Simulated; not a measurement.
# Na on Ru(0001): change of the work function, part 2 of 6

How does Na on the hcp site change the work function of Ru(0001) as the layer fills?

Plane-wave DFT, PBE, built-in PAW (the session's first sound run).

So far, work function, upper face (eV): step 2 (the clean slab) 5.03.

**3. Adsorbate added, k-mesh 5×5×1, coverage 0.111 ML**

System of this step: Na/Ru(0001). The cell holds 37 atoms: 36 Ru and 1 Na. Its edges and angles: a = 8.100 Å, b = 8.100 Å, c = 27.259 Å, α = 90.0°, β = 90.0°, γ = 60.0°. Vacuum lies along c.

The clean slab as it ended is repeated in the plane and the adsorbate is set on one face; the cell's size fixes the coverage, and the k-mesh shrinks with it to keep the sampling density about even. Adsorbate and upper layers relax, since the dipole depends on the height.

Input file input.yaml:

```yaml
crystal:
  lattice:
    - [8.1, 0.0, 0.0]
    - [4.05, 7.0148057706, 0.0]
    - [0.0, 0.0, 27.2585486559]
  atoms:
    - { symbol: Ru, position: [0.2222222222, 0.2222222222, 0.3301716505] }
    - { symbol: Ru, position: [0.0, 0.0, 0.4086204347] }
    - { symbol: Ru, position: [0.2222222222, 0.2222222222, 0.4878333117] }
    - { symbol: Ru, position: [0.0, 0.0, 0.5641239072] }
    - { symbol: Ru, position: [0.2222222222, 0.5555555556, 0.3301716505] }
    - { symbol: Ru, position: [0.0, 0.3333333333, 0.4086204347] }
    - { symbol: Ru, position: [0.2222222222, 0.5555555556, 0.4878333117] }
    - { symbol: Ru, position: [0.0, 0.3333333333, 0.5641239072] }
    - { symbol: Ru, position: [0.2222222222, 0.8888888889, 0.3301716505] }
    - { symbol: Ru, position: [0.0, 0.6666666667, 0.4086204347] }
    - { symbol: Ru, position: [0.2222222222, 0.8888888889, 0.4878333117] }
    - { symbol: Ru, position: [0.0, 0.6666666667, 0.5641239072] }
    - { symbol: Ru, position: [0.5555555556, 0.2222222222, 0.3301716505] }
    - { symbol: Ru, position: [0.3333333333, 0.0, 0.4086204347] }
    - { symbol: Ru, position: [0.5555555556, 0.2222222222, 0.4878333117] }
    - { symbol: Ru, position: [0.3333333333, 0.0, 0.5641239072] }
    - { symbol: Ru, position: [0.5555555556, 0.5555555556, 0.3301716505] }
    - { symbol: Ru, position: [0.3333333333, 0.3333333333, 0.4086204347] }
    - { symbol: Ru, position: [0.5555555556, 0.5555555556, 0.4878333117] }
    - { symbol: Ru, position: [0.3333333333, 0.3333333333, 0.5641239072] }
    - { symbol: Ru, position: [0.5555555556, 0.8888888889, 0.3301716505] }
    - { symbol: Ru, position: [0.3333333333, 0.6666666667, 0.4086204347] }
    - { symbol: Ru, position: [0.5555555556, 0.8888888889, 0.4878333117] }
    - { symbol: Ru, position: [0.3333333333, 0.6666666667, 0.5641239072] }
    - { symbol: Ru, position: [0.8888888889, 0.2222222222, 0.3301716505] }
    - { symbol: Ru, position: [0.6666666667, 0.0, 0.4086204347] }
    - { symbol: Ru, position: [0.8888888889, 0.2222222222, 0.4878333117] }
    - { symbol: Ru, position: [0.6666666667, 0.0, 0.5641239072] }
    - { symbol: Ru, position: [0.8888888889, 0.5555555556, 0.3301716505] }
    - { symbol: Ru, position: [0.6666666667, 0.3333333333, 0.4086204347] }
    - { symbol: Ru, position: [0.8888888889, 0.5555555556, 0.4878333117] }
    - { symbol: Ru, position: [0.6666666667, 0.3333333333, 0.5641239072] }
    - { symbol: Ru, position: [0.8888888889, 0.8888888889, 0.3301716505] }
    - { symbol: Ru, position: [0.6666666667, 0.6666666667, 0.4086204347] }
    - { symbol: Ru, position: [0.8888888889, 0.8888888889, 0.4878333117] }
    - { symbol: Ru, position: [0.6666666667, 0.6666666667, 0.5641239072] }
    - { symbol: Na, position: [0.2222222222, 0.2222222222, 0.6698283495] }
kpoints:
  mp_grid: { grid: [5, 5, 1] }
hamiltonian:
  xc: pbe
scf:
  occupations: { method: fermi_dirac, width: 0.1 }
  convergence: { dr2_threshold: 1.0e-08 }
efield:
  axis: 3
  dipole_correction: true
  ramp_position: 0.97
  ramp_width: 0.06
relax:
  f_tol: 0.02
  max_steps: 60
  constraints:
    - { sites: [0, 1, 4, 5, 8, 9, 12, 13, 16, 17, 20, 21, 24, 25, 28, 29, 32, 33] }
output:
  bader: true
  write_potential: true
  write_density: true
  volumetric_format: npy
```

Started as:

```
$ dft run input.yaml --threads 8 --pin off --max-ram 12288MiB --backend cpu --events-out ev --progress --plain --runs-dir out
```

Numbers of over 12 decimals in the logs are rounded to 6 here.

The log of the run:

```text
[...]
Crystal: 37 atoms, lattice volume = 1548.829 Å³
Basis set: ecut = 420 eV, 30301 PW (Γ), exchange–correlation on 120×120×384 points (8 copies of the dense FFT grid, shifted against one another)
Bands: 351, of which v1, the nominal top of the filled ones, is band 293 counted from 1 (292 counted from 0)
Symmetry: 6 space group operations
[...]
k-points: 5 of 25 (time reversal used)
[...]
SCF iter   1: F=—  HF=-213102.097923 eV  |F-HF|=—  |Δ(HF+E_count)|=         —  Δρ=8.37e-3  dr2=6.20e0  ethr=1.77e-3  p=0.887 e·Å  D=1.04e-1 V/Å  ΔV_dip=-2.82 eV  dr2_dipole=5.57e-1  V_vac-E_F(+/−)=1.94/4.77 eV  ⟨swp⟩=7.0  Hψ=6917  notcnv=0
[...]
SCF iter  10: F=-213101.969571 eV  HF=-213101.969571 eV  |F-HF|=2.03e-8  |Δ(HF+E_count)|=   5.70e-8  Δρ=4.38e-7  dr2=4.58e-9  ethr=1.71e-12  p=0.804 e·Å  D=9.40e-2 V/Å  ΔV_dip=-2.56 eV  dr2_dipole=1.58e-11  V_vac-E_F(+/−)=2.51/5.07 eV  ⟨swp⟩=10.0  Hψ=12263  notcnv=0
SCF 1 converged in 10 iterations: F = -213101.969571 eV  dr2 = 4.58e-9
[...]
relax step   1: F+E_penalty+E_count = -213101.96957116 eV  Δ(F+E_penalty+E_count) = +0.000e0 eV  max|allowed force component| = 5.933e-1 eV/Å  Δτ_max = 0.0000 Å  (10 SCF iters, accepted)
[...]
SCF iter   9: F=-213102.027698 eV  HF=-213102.027698 eV  |F-HF|=6.61e-9  |Δ(HF+E_count)|=   4.62e-8  Δρ=2.40e-7  dr2=1.41e-9  ethr=1.71e-12  p=0.760 e·Å  D=8.88e-2 V/Å  ΔV_dip=-2.42 eV  dr2_dipole=2.74e-11  V_vac-E_F(+/−)=2.65/5.07 eV  ⟨swp⟩=9.8  Hψ=11927  notcnv=0
SCF 2 converged in 9 iterations: F = -213102.027698 eV  dr2 = 1.41e-9
relax step   2: F+E_penalty+E_count = -213102.02769768 eV  Δ(F+E_penalty+E_count) = -5.813e-2 eV  max|allowed force component| = 4.168e-1 eV/Å  Δτ_max = 0.1079 Å  (9 SCF iters, accepted)
SCF iter   1: F=—  HF=-213102.061093 eV  |F-HF|=—  |Δ(HF+E_count)|=         —  Δρ=1.67e-3  dr2=2.02e-1  ethr=6.20e-4  p=0.760 e·Å  D=8.88e-2 V/Å  ΔV_dip=-2.42 eV  dr2_dipole=4.14e-2  V_vac-E_F(+/−)=2.66/5.08 eV  ⟨swp⟩=4.2  Hψ=3054  notcnv=0  defer=5
[...]
SCF iter   9: F=-213102.065428 eV  HF=-213102.065428 eV  |F-HF|=3.91e-8  |Δ(HF+E_count)|=   3.58e-8  Δρ=4.01e-7  dr2=3.80e-9  ethr=1.71e-12  p=0.679 e·Å  D=7.93e-2 V/Å  ΔV_dip=-2.16 eV  dr2_dipole=1.58e-10  V_vac-E_F(+/−)=2.91/5.07 eV  ⟨swp⟩=10.0  Hψ=12244  notcnv=0
SCF 3 converged in 9 iterations: F = -213102.065428 eV  dr2 = 3.80e-9
relax step   3: F+E_penalty+E_count = -213102.06542827 eV  Δ(F+E_penalty+E_count) = -3.773e-2 eV  max|allowed force component| = 8.034e-2 eV/Å  Δτ_max = 0.1950 Å  (9 SCF iters, accepted)
SCF iter   1: F=—  HF=-213102.064290 eV  |F-HF|=—  |Δ(HF+E_count)|=         —  Δρ=3.61e-4  dr2=9.50e-3  ethr=8.40e-6  p=0.679 e·Å  D=7.93e-2 V/Å  ΔV_dip=-2.16 eV  dr2_dipole=2.03e-3  V_vac-E_F(+/−)=2.91/5.07 eV  ⟨swp⟩=2.8  Hψ=3131  notcnv=0  defer=8
[...]
SCF iter   7: F=-213102.066712 eV  HF=-213102.066712 eV  |F-HF|=3.01e-8  |Δ(HF+E_count)|=   1.41e-7  Δρ=4.83e-7  dr2=5.71e-9  ethr=1.71e-12  p=0.692 e·Å  D=8.08e-2 V/Å  ΔV_dip=-2.20 eV  dr2_dipole=1.43e-10  V_vac-E_F(+/−)=2.87/5.07 eV  ⟨swp⟩=7.8  Hψ=13189  notcnv=0
SCF 4 converged in 7 iterations: F = -213102.066712 eV  dr2 = 5.71e-9
relax step   4: F+E_penalty+E_count = -213102.06671187 eV  Δ(F+E_penalty+E_count) = -1.284e-3 eV  max|allowed force component| = 1.615e-2 eV/Å  Δτ_max = 0.0298 Å  (7 SCF iters, accepted)
NSCF: frozen V_eff on 5 k-points
[...]
WARN: The output density's exchange-correlation potential varies sharply where the density is thin. Do not read a vacuum level from v_tot or v_xc, or from such a field of the output density. On a cell that repeats whose density bears no net charge and no dipole along the vacuum's axis use v_es (v_loc + v_h of the components); under efield.dipole_correction with no amplitude use v_es + v_field, which holds any externa [...]
SCF converged after 7 iterations
Free energy (F): -213102.066712 eV
[...]
Internal energy: -213100.624928 eV  (E = F + TS)
E sigma→0 (E₀):  -213101.345820 eV
Entropy (-TS):   -1.441784 eV (-38.967 meV/atom)
Fermi energy:    4.858963 eV
Dipole field:    D = 0.080786 V/Å  (p = 0.691480 e·Å, saw-weighted, corrected)
Work function:   Φ+ = 2.8701 eV   Φ− = 5.0722 eV
[...]
--- Forces (eV/Å), atoms counted from 1 ---
  atom   1  Ru     0.00000000     0.00000000     0.47528532
  atom   2  Ru    -0.01372261    -0.00792275    -0.47338475
  atom   3  Ru    -0.00000000     0.00000000     0.00090707
  atom   4  Ru     0.00122310     0.00070616     0.00095711
  atom   5  Ru    -0.01598352     0.00566640     0.46476474
  atom   6  Ru    -0.01483576     0.00856543    -0.45422650
  atom   7  Ru     0.00124572    -0.00054302     0.00073246
  atom   8  Ru     0.00101333    -0.00058505     0.00822332
  atom   9  Ru    -0.01289901     0.01100893     0.46476474
  atom  10  Ru    -0.00000000     0.01584550    -0.47338475
  atom  11  Ru     0.00109313    -0.00080731     0.00073246
  atom  12  Ru     0.00000000    -0.00141232     0.00095711
  atom  13  Ru    -0.00308451    -0.01667533     0.46476474
  atom  14  Ru    -0.00000000    -0.01713086    -0.45422650
  atom  15  Ru     0.00015259     0.00135034     0.00073246
  atom  16  Ru    -0.00000000     0.00117010     0.00822332
  atom  17  Ru     0.00000000     0.00000000     0.47592573
  atom  18  Ru     0.01483576     0.00856543    -0.45422650
  atom  19  Ru     0.00000000     0.00000000     0.00223267
  atom  20  Ru    -0.00101333    -0.00058505     0.00822332
  atom  21  Ru     0.01289901     0.01100893     0.46476474
  atom  22  Ru     0.01778612    -0.01026882    -0.47478737
  atom  23  Ru    -0.00109313    -0.00080731     0.00073246
  atom  24  Ru     0.00178923    -0.00103301    -0.00212321
  atom  25  Ru     0.00308451    -0.01667533     0.46476474
  atom  26  Ru     0.01372261    -0.00792275    -0.47338475
  atom  27  Ru    -0.00015259     0.00135034     0.00073246
  atom  28  Ru    -0.00122310     0.00070616     0.00095711
  atom  29  Ru     0.01598352     0.00566640     0.46476474
  atom  30  Ru    -0.00000000     0.02053765    -0.47478737
  atom  31  Ru    -0.00124572    -0.00054302     0.00073246
  atom  32  Ru    -0.00000000     0.00206602    -0.00212321
  atom  33  Ru     0.00000000     0.00000000     0.45916508
  atom  34  Ru    -0.01778612    -0.01026882    -0.47478737
  atom  35  Ru     0.00000000     0.00000000    -0.00429142
  atom  36  Ru    -0.00178923    -0.00103301    -0.00212321
  atom  37  Na    -0.00000000    -0.00000000    -0.01614938
  max |Σ_I F_I| component: 3.41e-5 eV/Å
--- Band table (eV; the first three rows and the last of 5) ---
  k-point 0: bands = [... 289 lower, 5.1701, 5.1701, 5.1747, 5.1747, 5.1772, 5.1865, 5.1865, 5.1899, ... 54 higher]
  k-point 1: bands = [... 289 lower, 4.8642, 4.8697, 4.9005, 4.9214, 4.9411, 4.9864, 5.0913, 5.0946, ... 54 higher]
  k-point 2: bands = [... 289 lower, 4.6524, 4.6778, 4.6811, 4.8803, 4.9027, 4.9715, 5.0156, 5.0789, ... 54 higher]
  k-point 4: bands = [... 289 lower, 4.6111, 4.6998, 4.7556, 4.7572, 4.8529, 4.8714, 4.8772, 4.8862, ... 54 higher]
--- Relaxed structure (4 steps of the walk, 4 accepted, 0 SCFs on fresh bases) ---
  F+E_penalty+E_count = -213102.06671187 eV   max|allowed force component| = 1.615e-2 eV/Å
  atoms:
    - { symbol: Ru, position: [0.222222, 0.222222, 0.3301716505] }
    - { symbol: Ru, position: [-1.111112578321126e-11, -1.1111125783211258e-11, 0.4086204347] }
    - { symbol: Ru, position: [0.222222, 0.222222, 0.487727] }
    - { symbol: Ru, position: [0.000395831, 0.000395831, 0.564627] }
    - { symbol: Ru, position: [0.222222, 0.555556, 0.3301716505] }
    - { symbol: Ru, position: [2.2222224060897133e-11, 0.333333, 0.4086204347] }
    - { symbol: Ru, position: [0.221831, 0.556129, 0.487641] }
    - { symbol: Ru, position: [-0.00111039, 0.333889, 0.564055] }
    - { symbol: Ru, position: [0.222222, 0.888889, 0.3301716505] }
    - { symbol: Ru, position: [-1.1111056519297335e-11, 0.666667, 0.4086204347] }
    - { symbol: Ru, position: [0.221831, 0.888707, 0.487641] }
    - { symbol: Ru, position: [0.000395831, 0.665875, 0.564627] }
    - { symbol: Ru, position: [0.555556, 0.222222, 0.3301716505] }
    - { symbol: Ru, position: [0.333333, 2.2222210308134434e-11, 0.4086204347] }
    - { symbol: Ru, position: [0.556129, 0.221831, 0.487641] }
    - { symbol: Ru, position: [0.333889, -0.00111039, 0.564055] }
    - { symbol: Ru, position: [0.555556, 0.555556, 0.3301716505] }
    - { symbol: Ru, position: [0.333333, 0.333333, 0.4086204347] }
    - { symbol: Ru, position: [0.555556, 0.555556, 0.487828] }
    - { symbol: Ru, position: [0.333889, 0.333889, 0.564055] }
    - { symbol: Ru, position: [0.555556, 0.888889, 0.3301716505] }
    - { symbol: Ru, position: [0.333333, 0.666667, 0.4086204347] }
    - { symbol: Ru, position: [0.556129, 0.888707, 0.487641] }
    - { symbol: Ru, position: [0.333005, 0.666831, 0.564374] }
    - { symbol: Ru, position: [0.888889, 0.222222, 0.3301716505] }
    - { symbol: Ru, position: [0.666667, -1.1111125783211258e-11, 0.4086204347] }
    - { symbol: Ru, position: [0.888707, 0.221831, 0.487641] }
    - { symbol: Ru, position: [0.665875, 0.000395831, 0.564627] }
    - { symbol: Ru, position: [0.888889, 0.555556, 0.3301716505] }
    - { symbol: Ru, position: [0.666667, 0.333333, 0.4086204347] }
    - { symbol: Ru, position: [0.888707, 0.556129, 0.487641] }
    - { symbol: Ru, position: [0.666831, 0.333005, 0.564374] }
    - { symbol: Ru, position: [0.888889, 0.888889, 0.3301716505] }
    - { symbol: Ru, position: [0.666667, 0.666667, 0.4086204347] }
    - { symbol: Ru, position: [0.888889, 0.888889, 0.488013] }
    - { symbol: Ru, position: [0.666831, 0.666831, 0.564374] }
    - { symbol: Na, position: [0.222222, 0.222222, 0.659809] }
--- Bader charges: 37 sites ---
  site symbol  charge [e]  shift [e]
     0     Ru     -0.0526     0.0000
     1     Ru      0.0495     0.0000
     2     Ru      0.0496     0.0000
     3     Ru     -0.0986     0.0000
     4     Ru     -0.0523     0.0000
     5     Ru      0.0490     0.0000
     6     Ru      0.0524     0.0000
     7     Ru     -0.2228     0.0000
     8     Ru     -0.0523     0.0000
     9     Ru      0.0495     0.0000
    10     Ru      0.0524     0.0000
    11     Ru     -0.0986     0.0000
    12     Ru     -0.0523     0.0000
    13     Ru      0.0490     0.0000
    14     Ru      0.0524     0.0000
    15     Ru     -0.2228     0.0000
    16     Ru     -0.0522     0.0000
    17     Ru      0.0490     0.0000
    18     Ru      0.0559     0.0001
    19     Ru     -0.2228     0.0000
    20     Ru     -0.0523     0.0000
    21     Ru      0.0492     0.0000
    22     Ru      0.0524     0.0000
    23     Ru     -0.0826     0.0000
    24     Ru     -0.0523     0.0000
    25     Ru      0.0495     0.0000
    26     Ru      0.0524     0.0000
    27     Ru     -0.0986     0.0000
    28     Ru     -0.0523     0.0000
    29     Ru      0.0492     0.0000
    30     Ru      0.0524     0.0000
    31     Ru     -0.0825     0.0000
    32     Ru     -0.0524     0.0000
    33     Ru      0.0492     0.0000
    34     Ru      0.0516     0.0000
    35     Ru     -0.0825     0.0000
    36     Na      0.7689     0.0000
  estimated error of the sums over rays = 5.4e-4 e
```

The job ended after 2.2 min (8 threads of Intel Xeon 6975P-C (Granite Rapids), shared host; peak memory 9.8 GiB; 17 min of CPU time).

Relaxation path:

```
step  energy less that of the first step (eV)  largest force component (eV/Å)
   1                                   0.0000                          0.5933
   2                                  -0.0581                          0.4168
   3                                  -0.0959                          0.0803
   4                                  -0.0971                          0.0161
```

The run keeps the 6 symmetry operations that it works with, so distortions that break them were not tested.

The atoms that moved most (Å):

```
atom      dx      dy      dz  length
Na37   0.000   0.000  -0.273   0.273
Ru12   0.000  -0.006   0.014   0.015
Ru28  -0.005   0.003   0.014   0.015
 Ru4   0.005   0.003   0.014   0.015
Ru16   0.000  -0.008  -0.002   0.008
 Ru8  -0.007   0.004  -0.002   0.008
Ru20   0.007   0.004  -0.002   0.008
Ru32   0.000  -0.002   0.007   0.007
```

Final coordinates:

```cif
data_structure
_symmetry_space_group_name_H-M 'P 1'
_symmetry_Int_Tables_number 1
_cell_length_a 8.1000
_cell_length_b 8.1000
_cell_length_c 27.2585
_cell_angle_alpha 90.000
_cell_angle_beta 90.000
_cell_angle_gamma 60.000
_cell_volume 1548.83
loop_
_atom_site_label
_atom_site_type_symbol
_atom_site_fract_x
_atom_site_fract_y
_atom_site_fract_z
_atom_site_occupancy
Ru1 Ru 0.22222 0.22222 0.33017 1
Ru2 Ru 0.00000 0.00000 0.40862 1
Ru3 Ru 0.22222 0.22222 0.48773 1
Ru4 Ru 0.00040 0.00040 0.56463 1
Ru5 Ru 0.22222 0.55556 0.33017 1
Ru6 Ru 0.00000 0.33333 0.40862 1
Ru7 Ru 0.22183 0.55613 0.48764 1
Ru8 Ru 0.99889 0.33389 0.56405 1
Ru9 Ru 0.22222 0.88889 0.33017 1
Ru10 Ru 0.00000 0.66667 0.40862 1
Ru11 Ru 0.22183 0.88871 0.48764 1
Ru12 Ru 0.00040 0.66588 0.56463 1
Ru13 Ru 0.55556 0.22222 0.33017 1
Ru14 Ru 0.33333 0.00000 0.40862 1
Ru15 Ru 0.55613 0.22183 0.48764 1
Ru16 Ru 0.33389 0.99889 0.56405 1
Ru17 Ru 0.55556 0.55556 0.33017 1
Ru18 Ru 0.33333 0.33333 0.40862 1
Ru19 Ru 0.55556 0.55556 0.48783 1
Ru20 Ru 0.33389 0.33389 0.56405 1
Ru21 Ru 0.55556 0.88889 0.33017 1
Ru22 Ru 0.33333 0.66667 0.40862 1
Ru23 Ru 0.55613 0.88871 0.48764 1
Ru24 Ru 0.33300 0.66683 0.56437 1
Ru25 Ru 0.88889 0.22222 0.33017 1
Ru26 Ru 0.66667 0.00000 0.40862 1
Ru27 Ru 0.88871 0.22183 0.48764 1
Ru28 Ru 0.66588 0.00040 0.56463 1
Ru29 Ru 0.88889 0.55556 0.33017 1
Ru30 Ru 0.66667 0.33333 0.40862 1
Ru31 Ru 0.88871 0.55613 0.48764 1
Ru32 Ru 0.66683 0.33300 0.56437 1
Ru33 Ru 0.88889 0.88889 0.33017 1
Ru34 Ru 0.66667 0.66667 0.40862 1
Ru35 Ru 0.88889 0.88889 0.48801 1
Ru36 Ru 0.66683 0.66683 0.56437 1
Na37 Na 0.22222 0.22222 0.65981 1
```

Numbers from this step:

| Property | Result |
| --- | --- |
| energy at zero smearing | -213101.3458 eV |
| work function, upper face | 2.870 eV |
| work function, lower face | 5.072 eV |
| dipole along the normal | 0.6915 e·Å |
| step between the vacuum levels | -2.202 eV |

Running mean over 2.138 Å of the planar mean; the ramp of the sawtooth is left out. Table of electron's electrostatic potential energy less the Fermi level by z:

```
z (Å)  electron's electrostatic potential energy less the Fermi level (eV)
  3.5                                                                 5.07
  4.0                                                                 5.07
  4.5                                                                 5.07
  5.0                                                                 5.07
  5.5                                                                 5.05
  6.0                                                                 4.98
  6.5                                                                 4.75
  7.0                                                                 3.94
  7.5                                                                0.750
  8.0                                                                -6.27
  8.5                                                                -12.4
  9.0                                                                -14.3
  9.5                                                                -14.5
 10.0                                                                -14.7
 10.5                                                                -14.7
 11.0                                                                -14.8
 11.5                                                                -14.8
 12.0                                                                -14.7
 12.5                                                                -14.7
 13.0                                                                -14.8
 13.5                                                                -15.0
 14.0                                                                -15.3
 14.5                                                                -15.4
 15.0                                                                -14.8
 15.5                                                                -14.1
 16.0                                                                -11.4
 16.5                                                                -4.85
 17.0                                                                0.878
 17.5                                                                 2.57
 18.0                                                                 2.67
 18.5                                                                 2.52
 19.0                                                                 2.59
 19.5                                                                 2.79
 20.0                                                                 2.85
 20.5                                                                 2.86
 21.0                                                                 2.87
 21.5                                                                 2.87
 22.0                                                                 2.87
 22.5                                                                 2.87
 23.0                                                                 2.87
 23.5                                                                 2.87
 24.0                                                                 2.87
```

The relaxation took 4 steps and lowered the energy by 0.097 eV; the largest force on the free atoms ends at 0.016 eV/Å.

The covered face has 2.87 eV, -2.16 eV against the clean one; the bare back face has moved by +0.01 eV, a measure of how thin the slab is.

[end of part 2 of 6]

[Logs are printed without paths, hosts, clocks, repeated set-up lines and the standing remarks that a program may print on its own settings, such as how far it seeks lower states.]

[Hosts, paths, dates, database ids (printed as entryN), source tags and the programs' standing remarks are cut or masked in the printed files.]

[Maps of the electrostatic potential energy from the program leave out the sawtooth potential of an applied field or a dipole correction, so their vacuum need not be flat; planar profiles and work functions include it.]
